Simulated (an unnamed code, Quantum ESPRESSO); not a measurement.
# Work function of Al(111), 5 layers, one monolayer of Pt on top sites, part 5 of 7

Aim: the work function of each face of Al(111), 5 layers, one monolayer of Pt on top sites, and how it moves with functional, pseudopotentials and boundary condition.

Quantum ESPRESSO 7.5; plane-wave DFT, PBE, GBRV ultrasoft pseudopotentials; geometry and cross-check by the unnamed code with PAW datasets.

So far. Step 8 (SCF with pw.x: open boundaries by the effective …): The upper level is 5.017 eV against 5.017 eV from the periodic run. Step 9 (Ground state, with startingpot = atomic): From atomic densities this run did not converge under open boundaries; a start from the density of a periodic run is one way round.

### 11. Self-consistent run: revPBE, GBRV ultrasoft

Level of this step: plane-wave DFT, revPBE, GBRV ultrasoft pseudopotentials made under PBE (Quantum ESPRESSO).

The run with open boundaries is repeated, now from the density of the periodic run.

The geometry stays; functional or pseudopotentials change.

Input file gbrv-revpbe.in:

```
&control
  prefix = 'gbrv-revpbe'
  outdir = './out'
  pseudo_dir = './pseudo'
  calculation = 'scf'
  tprnfor = .true.
/
&system
  ibrav = 0
  nat = 6
  ntyp = 2
  ecutwfc = 40
  ecutrho = 200
  input_dft = 'revpbe'
  occupations = 'smearing'
  smearing = 'mv'
  degauss = 0.02
  assume_isolated = 'esm'
  esm_bc = 'bc1'
/
&electrons
  conv_thr = 1e-07
  mixing_beta = 0.4
  electron_maxstep = 120
  mixing_mode = 'local-TF'
  startingpot = 'file'
/
ATOMIC_SPECIES
  Al  26.9815  al_pbe_v1.uspp.F.UPF
  Pt  195.0840  pt_pbe_v1.4.uspp.F.UPF
CELL_PARAMETERS angstrom
  2.86378246382125 0.00000000000000 0.00000000000000
  1.43189123191063 2.48010836458159 0.00000000000000
  0.00000000000000 0.00000000000000 28.35307436090000
ATOMIC_POSITIONS crystal
  Al  0.666666666667 0.666666666667 -0.205867751378
  Al  0.000000000000 0.000000000000 -0.123398084778
  Al  0.333333333333 0.333333333333 -0.040928418078
  Al  0.666666666667 0.666666666667 0.041195424513
  Al  0.000000000000 -0.000000000000 0.122240007002
  Pt  0.000000000000 -0.000000000000 0.205867751378
K_POINTS automatic
  12 12 1 0 0 0
```

Command:

```
> cp -r out/gbrv-revpbe.pre.save out/gbrv-revpbe.save
> OMP_NUM_THREADS=1 mpirun -n 4 pw.x -nk 4 -in gbrv-revpbe.in > gbrv-revpbe.out
```

What it wrote:

```text
[banner, memory and clock lines left out]
Program PWSCF v.7.5 starts
[citation notice left out]

[...]
Message from routine setup:
[...]
bravais-lattice index     =            0
     lattice parameter (alat)  =       5.4118  a.u.
     unit-cell volume          =    1358.9624 (a.u.)^3
     number of atoms/cell      =            6
     number of atomic types    =            2
     number of electrons       =        31.00
     number of Kohn-Sham states=           20
     kinetic-energy cutoff     =      40.0000  Ry
     charge density cutoff     =     200.0000  Ry
     scf convergence threshold =      1.0E-07
     mixing beta               =       0.4000
     number of iterations used =            8  local-TF  mixing
     Exchange-correlation= REVPBE
                           (   1   4   4   4   0   0   0)

     Effective Screening Medium Method
     Boundary Conditions: Vacuum-Slab-Vacuum
     total charge in unit cell        =   0.0000
     grid points for fit at edges     =        4

[...]
PseudoPot. # 1 for Al read from file:
     ./pseudo/al_pbe_v1.uspp.F.UPF
     Pseudo is Ultrasoft + core correction, Zval =  3.0
     Generated by new atomic code, or converted to UPF format
     Using radial grid of  893 points,  3 beta functions with:
                l(1) =   0
                l(2) =   1
                l(3) =   2
     Q(r) pseudized with  8 coefficients,  rinner =    0.900   0.900   0.900
                                                       0.900   0.900

     PseudoPot. # 2 for Pt read from file:
     ./pseudo/pt_pbe_v1.4.uspp.F.UPF
     Pseudo is Ultrasoft + core correction, Zval = 16.0
     Generated by new atomic code, or converted to UPF format
     Using radial grid of  985 points,  6 beta functions with:
                l(1) =   0
                l(2) =   0
                l(3) =   1
                l(4) =   1
                l(5) =   2
                l(6) =   2
     Q(r) pseudized with  8 coefficients,  rinner =    1.300   1.300   1.300
                                                       1.300   1.300

     atomic species   valence    mass     pseudopotential
     Al                3.00    26.98150     Al( 1.00)
     Pt               16.00   195.08400     Pt( 1.00)

      6 Sym. Ops. (no inversion) found

[...]
number of k points=    19  Marzari-Vanderbilt smearing, width (Ry)=  0.0200
[...]
Dense  grid:    64777 G-vectors     FFT dimensions: (  25,  25, 243)

     Smooth grid:    46307 G-vectors     FFT dimensions: (  24,  24, 216)

     The initial density is read from file :
     ./out/gbrv-revpbe.save/charge-density

     negative rho (up, down):  1.735E-01 0.000E+00
     Starting wfcs are   32 randomized atomic wfcs

     Self-consistent Calculation

     iteration #  1     ecut=    40.00 Ry     beta= 0.40
     Davidson diagonalization with overlap
     c_bands:  3 eigenvalues not converged
     c_bands:  3 eigenvalues not converged
     c_bands:  4 eigenvalues not converged
     c_bands:  3 eigenvalues not converged
     c_bands:  3 eigenvalues not converged
     ethr =  1.00E-05,  avg # of iterations = 40.0

     negative rho (up, down):  1.730E-01 0.000E+00

     total energy              =    -244.31259033 Ry
     estimated scf accuracy    <       0.43436901 Ry

     iteration #  2     ecut=    40.00 Ry     beta= 0.40
[...]
negative rho (up, down):  1.735E-01 0.000E+00

[...]
total energy              =    -244.31118780 Ry
     estimated scf accuracy    <       0.10155911 Ry

     iteration #  3     ecut=    40.00 Ry     beta= 0.40
[...]
negative rho (up, down):  1.738E-01 0.000E+00

[...]
total energy              =    -244.31285582 Ry
     estimated scf accuracy    <       0.00048284 Ry

     iteration #  4     ecut=    40.00 Ry     beta= 0.40
[...]
c_bands:  3 eigenvalues not converged
     c_bands:  3 eigenvalues not converged
     c_bands:  3 eigenvalues not converged
     c_bands:  1 eigenvalues not converged
     c_bands:  1 eigenvalues not converged
[...]
negative rho (up, down):  1.738E-01 0.000E+00

[...]
total energy              =    -244.31323208 Ry
     estimated scf accuracy    <       0.00121629 Ry

     iteration #  5     ecut=    40.00 Ry     beta= 0.40
[...]
c_bands:  1 eigenvalues not converged
     c_bands:  2 eigenvalues not converged
     c_bands:  3 eigenvalues not converged
[...]
negative rho (up, down):  1.738E-01 0.000E+00

[...]
total energy              =    -244.31299718 Ry
     estimated scf accuracy    <       0.00080946 Ry

     iteration #  6     ecut=    40.00 Ry     beta= 0.40
[...]
c_bands:  1 eigenvalues not converged
     c_bands:  1 eigenvalues not converged
     c_bands:  2 eigenvalues not converged
[...]
negative rho (up, down):  1.737E-01 0.000E+00

[...]
total energy              =    -244.31307167 Ry
     estimated scf accuracy    <       0.00041785 Ry

[...]
iteration # 24     ecut=    40.00 Ry     beta= 0.40
[...]
negative rho (up, down):  1.735E-01 0.000E+00

[...]
total energy              =    -244.31312046 Ry
     estimated scf accuracy    <       0.00000125 Ry

     iteration # 25     ecut=    40.00 Ry     beta= 0.40
[...]
negative rho (up, down):  1.735E-01 0.000E+00

[...]
total energy              =    -244.31312345 Ry
     estimated scf accuracy    <       0.00000035 Ry

     iteration # 26     ecut=    40.00 Ry     beta= 0.40
[...]
negative rho (up, down):  1.735E-01 0.000E+00

[...]
total energy              =    -244.31312629 Ry
     estimated scf accuracy    <       0.00000014 Ry

     iteration # 27     ecut=    40.00 Ry     beta= 0.40
[...]
negative rho (up, down):  1.735E-01 0.000E+00

[...]
End of self-consistent calculation

          k = 0.0000 0.0000 0.0000 (  5891 PWs)   bands (ev):

   -56.6354 -56.5670 -56.5670 -15.3228 -14.6970 -13.6616 -12.3381 -11.0755
    -9.9060  -8.4689  -7.0964  -7.0964  -6.5980  -5.4022  -5.4022  -4.9605
    -3.0638  -1.2638  -0.6587   0.2147

          k = 0.0000 0.0962 0.0000 (  5911 PWs)   bands (ev):

   -56.6334 -56.5837 -56.5712 -15.1559 -14.5307 -13.4955 -12.1652 -10.8733
    -9.7383  -8.3414  -7.2047  -6.9386  -6.5210  -5.7790  -5.4428  -4.5959
    -2.8282  -1.0968  -0.4985   0.3909

[...]
the Fermi energy is    -4.4374 ev

!    total energy              =    -244.31312908 Ry
     estimated scf accuracy    <          1.2E-09 Ry
     smearing contrib. (-TS)   =      -0.00011411 Ry
     internal energy E=F+TS    =    -244.31301497 Ry

     The total energy is F=E-TS. E is the sum of the following terms:
     one-electron contribution =    4071.46348732 Ry
     hartree contribution      =   -2036.03199423 Ry
     xc contribution           =     -78.29334645 Ry
     ewald contribution        =   -2201.45116161 Ry

     convergence has been achieved in  27 iterations

     negative rho (up, down):  1.735E-01 0.000E+00

     Forces acting on atoms (cartesian axes, Ry/au):

     atom    1 type  1   force =     0.00000000    0.00000000   -0.00202575
     atom    2 type  1   force =     0.00000000    0.00000000    0.00339561
     atom    3 type  1   force =     0.00000000    0.00000000   -0.00251680
     atom    4 type  1   force =     0.00000000    0.00000000   -0.00028738
     atom    5 type  1   force =     0.00000000    0.00000000   -0.00265646
     atom    6 type  2   force =     0.00000000    0.00000000    0.00408016

     Total force =     0.006764     Total SCF correction =     0.000098

[...]
```

Read from the output:

```
free energy                                                    : -3324.0495 eV
Fermi energy                                                   : -4.437 eV
vacuum line at the lower end of the cell, over the Fermi level : 4.000 eV
vacuum line at the upper end of the cell, over the Fermi level : 4.875 eV
```

The potential energy, planar mean oscillates, so the rows of the table below give means over windows of 2.33 Å about each position, cut where the curve ends. Its maxima inside the range that stand out by 2 % of the span (Å: eV): -4.7: -0.474, -2.3: -0.432, 0.0: -0.525, 2.3: -0.684, 4.7: 0.917. Its minima: -5.8: -14.2, -3.5: -14.3, -1.2: -14.3, 1.2: -14.2, 3.5: -14.4, 5.8: -23.2.

Electrostatic potential energy of an electron; zero at the Fermi level. Table of potential energy, planar mean by z; means over each step:

```tsv
z (Å)	potential energy, planar mean (eV)
-12.95	4.00
-10.62	4.00
-8.29	3.65
-5.96	-6.48
-3.63	-6.77
-1.30	-6.79
1.03	-6.80
3.36	-6.71
5.69	-10.3
8.02	4.29
10.35	4.87
12.68	4.87
```

The upper face goes from 5.017 eV (PBE, GBRV) to 4.875 eV, a change of -0.143 eV.

### 12. Ground state: PW91, GBRV ultrasoft

Level of this step: plane-wave DFT, PW91, GBRV ultrasoft pseudopotentials made under PBE (Quantum ESPRESSO 7.5). input_dft overrides the functional of the files.

gbrv-pw91.in, as its differences from the input of step 11:

```diff
@@ -1,3 +1,3 @@
 &control
-  prefix = 'gbrv-revpbe'
+  prefix = 'gbrv-pw91'
   outdir = './out'
@@ -13,3 +13,3 @@
   ecutrho = 200
-  input_dft = 'revpbe'
+  input_dft = 'pw91'
   occupations = 'smearing'
@@ -25,3 +25,2 @@
   mixing_mode = 'local-TF'
-  startingpot = 'file'
 /
```

Command:

```
> OMP_NUM_THREADS=1 mpirun -n 4 pw.x -nk 4 -in gbrv-pw91.in > gbrv-pw91.out
```

What it wrote:

```text
[banner, memory and clock lines left out]
Program PWSCF v.7.5 starts
[citation notice left out]

[...]
Message from routine setup:
[...]
bravais-lattice index     =            0
     lattice parameter (alat)  =       5.4118  a.u.
     unit-cell volume          =    1358.9624 (a.u.)^3
     number of atoms/cell      =            6
     number of atomic types    =            2
     number of electrons       =        31.00
     number of Kohn-Sham states=           20
     kinetic-energy cutoff     =      40.0000  Ry
     charge density cutoff     =     200.0000  Ry
     scf convergence threshold =      1.0E-07
     mixing beta               =       0.4000
     number of iterations used =            8  local-TF  mixing
     Exchange-correlation= PW91
                           (   1   4   2   2   0   0   0)

     Effective Screening Medium Method
     Boundary Conditions: Vacuum-Slab-Vacuum
     total charge in unit cell        =   0.0000
     grid points for fit at edges     =        4

[...]
PseudoPot. # 1 for Al read from file:
     ./pseudo/al_pbe_v1.uspp.F.UPF
     Pseudo is Ultrasoft + core correction, Zval =  3.0
     Generated by new atomic code, or converted to UPF format
     Using radial grid of  893 points,  3 beta functions with:
                l(1) =   0
                l(2) =   1
                l(3) =   2
     Q(r) pseudized with  8 coefficients,  rinner =    0.900   0.900   0.900
                                                       0.900   0.900

     PseudoPot. # 2 for Pt read from file:
     ./pseudo/pt_pbe_v1.4.uspp.F.UPF
     Pseudo is Ultrasoft + core correction, Zval = 16.0
     Generated by new atomic code, or converted to UPF format
     Using radial grid of  985 points,  6 beta functions with:
                l(1) =   0
                l(2) =   0
                l(3) =   1
                l(4) =   1
                l(5) =   2
                l(6) =   2
     Q(r) pseudized with  8 coefficients,  rinner =    1.300   1.300   1.300
                                                       1.300   1.300

     atomic species   valence    mass     pseudopotential
     Al                3.00    26.98150     Al( 1.00)
     Pt               16.00   195.08400     Pt( 1.00)

      6 Sym. Ops. (no inversion) found

[...]
number of k points=    19  Marzari-Vanderbilt smearing, width (Ry)=  0.0200
[...]
Dense  grid:    64777 G-vectors     FFT dimensions: (  25,  25, 243)

     Smooth grid:    46307 G-vectors     FFT dimensions: (  24,  24, 216)

     Initial potential from superposition of free atoms

     starting charge      30.4877, renormalised to      31.0000

     negative rho (up, down):  1.838E-01 0.000E+00
     Starting wfcs are   32 randomized atomic wfcs

     Self-consistent Calculation

     iteration #  1     ecut=    40.00 Ry     beta= 0.40
     Davidson diagonalization with overlap
     c_bands:  3 eigenvalues not converged
     c_bands:  5 eigenvalues not converged
     c_bands:  3 eigenvalues not converged
     c_bands:  5 eigenvalues not converged
     ethr =  1.00E-02,  avg # of iterations = 20.2

     negative rho (up, down):  3.377E-01 0.000E+00

     total energy              =    -224.49718207 Ry
     estimated scf accuracy    <     416.04825222 Ry

     iteration #  2     ecut=    40.00 Ry     beta= 0.40
[...]
c_bands:  5 eigenvalues not converged
     c_bands:  2 eigenvalues not converged
     c_bands:  1 eigenvalues not converged
     c_bands:  5 eigenvalues not converged
[...]
negative rho (up, down):  3.256E-01 0.000E+00

[...]
total energy              =    -220.48746278 Ry
     estimated scf accuracy    <      94.58290885 Ry

     iteration #  3     ecut=    40.00 Ry     beta= 0.40
[...]
c_bands:  3 eigenvalues not converged
     c_bands:  4 eigenvalues not converged
[...]
negative rho (up, down):  5.161E-01 0.000E+00

[...]
total energy              =    -250.57662696 Ry
     estimated scf accuracy    <     395.69804228 Ry

     iteration #  4     ecut=    40.00 Ry     beta= 0.40
[...]
c_bands:  1 eigenvalues not converged
[...]
negative rho (up, down):  4.632E-01 0.000E+00

[...]
total energy              =    -257.54443203 Ry
     estimated scf accuracy    <     247.07600686 Ry

     iteration #  5     ecut=    40.00 Ry     beta= 0.40
[...]
negative rho (up, down):  7.219E-01 0.000E+00

[...]
total energy              =    -257.94238814 Ry
     estimated scf accuracy    <     335.94289879 Ry

     iteration #  6     ecut=    40.00 Ry     beta= 0.40
[...]
negative rho (up, down):  2.764E+00 0.000E+00

[...]
total energy              =    -223.76524673 Ry
     estimated scf accuracy    <     355.06599765 Ry

[...]
iteration # 90     ecut=    40.00 Ry     beta= 0.40
[...]
negative rho (up, down):  1.732E-01 0.000E+00

[...]
total energy              =    -244.52492077 Ry
     estimated scf accuracy    <       0.00000038 Ry

     iteration # 91     ecut=    40.00 Ry     beta= 0.40
[...]
negative rho (up, down):  1.732E-01 0.000E+00

[...]
total energy              =    -244.52487589 Ry
     estimated scf accuracy    <       0.00000022 Ry

     iteration # 92     ecut=    40.00 Ry     beta= 0.40
[...]
negative rho (up, down):  1.731E-01 0.000E+00

[...]
total energy              =    -244.52476875 Ry
     estimated scf accuracy    <       0.00000013 Ry

     iteration # 93     ecut=    40.00 Ry     beta= 0.40
[...]
negative rho (up, down):  1.731E-01 0.000E+00

[...]
End of self-consistent calculation

          k = 0.0000 0.0000 0.0000 (  5891 PWs)   bands (ev):

   -56.7357 -56.6662 -56.6662 -15.4574 -14.8314 -13.7960 -12.4751 -11.2196
   -10.0569  -8.5891  -7.2430  -7.2430  -6.7427  -5.5333  -5.5333  -5.1025
    -3.2157  -1.3215  -0.2455   0.7733

          k = 0.0000 0.0962 0.0000 (  5911 PWs)   bands (ev):

   -56.7337 -56.6830 -56.6704 -15.2906 -14.6651 -13.6299 -12.3021 -11.0170
    -9.8890  -8.4624  -7.3507  -7.0848  -6.6650  -5.9135  -5.5739  -4.7358
    -2.9790  -1.1563  -0.0903   0.9439

[...]
the Fermi energy is    -4.5749 ev

!    total energy              =    -244.52476418 Ry
     estimated scf accuracy    <       0.00000007 Ry
     smearing contrib. (-TS)   =      -0.00010041 Ry
     internal energy E=F+TS    =    -244.52466377 Ry

     The total energy is F=E-TS. E is the sum of the following terms:
     one-electron contribution =    4071.60214544 Ry
     hartree contribution      =   -2036.16514230 Ry
     xc contribution           =     -78.51050529 Ry
     ewald contribution        =   -2201.45116161 Ry

     convergence has been achieved in  93 iterations

     negative rho (up, down):  1.731E-01 0.000E+00

     Forces acting on atoms (cartesian axes, Ry/au):

     atom    1 type  1   force =     0.00000000    0.00000000   -0.00138218
     atom    2 type  1   force =     0.00000000    0.00000000    0.00346851
     atom    3 type  1   force =     0.00000000    0.00000000   -0.00251341
     atom    4 type  1   force =     0.00000000    0.00000000   -0.00016568
     atom    5 type  1   force =     0.00000000    0.00000000    0.00001549
     atom    6 type  2   force =     0.00000000    0.00000000    0.00048863

     Total force =     0.004530     Total SCF correction =     0.001550
     SCF correction compared to forces is large: reduce conv_thr to get better values

[...]
```

This step gave:

```
free energy                                                    : -3326.9289 eV
Fermi energy                                                   : -4.575 eV
vacuum line at the lower end of the cell, over the Fermi level : 4.078 eV
vacuum line at the upper end of the cell, over the Fermi level : 5.072 eV
```

The potential energy, planar mean oscillates, so the rows of the table below give means over windows of 2.33 Å about each position, cut where the curve ends. Its maxima inside the range that stand out by 2 % of the span (Å: eV): -4.7: -0.442, -2.3: -0.397, 0.0: -0.486, 2.3: -0.637, 4.7: 1.00. Its minima: -5.8: -14.1, -3.5: -14.2, -1.2: -14.2, 1.2: -14.1, 3.5: -14.3, 5.8: -23.1.

Electrostatic potential energy of an electron; zero at the Fermi level. Potential energy, planar mean against z; means over each step:

z (Å), potential energy, planar mean (eV) and a bar from the least value:
```
   -12.95        4.1 ############################
   -10.62        4.1 ############################
    -8.29        3.7 ###########################
    -5.96       -6.4 #######
    -3.63       -6.7 #######
    -1.30       -6.7 #######
     1.03       -6.7 #######
     3.36       -6.6 #######
     5.69      -10.2 
     8.02        4.5 #############################
    10.35        5.1 ##############################
    12.68        5.1 ##############################
```

The upper face goes from 5.017 eV (PBE, GBRV) to 5.072 eV, a change of +0.055 eV.

(Continued in part 6 of 7.)

[Logs are printed without paths, hosts, clocks, repeated set-up lines and the standing remarks that a program may print on its own settings, such as how far it seeks lower states.]

[Hosts, paths, dates, database ids (printed as entryN), source tags and the programs' standing remarks are cut or masked in the printed files.]

[Maps of the electrostatic potential energy from the unnamed code leave out the sawtooth potential of an applied field or a dipole correction, so their vacuum need not be flat; planar profiles and work functions include it.]
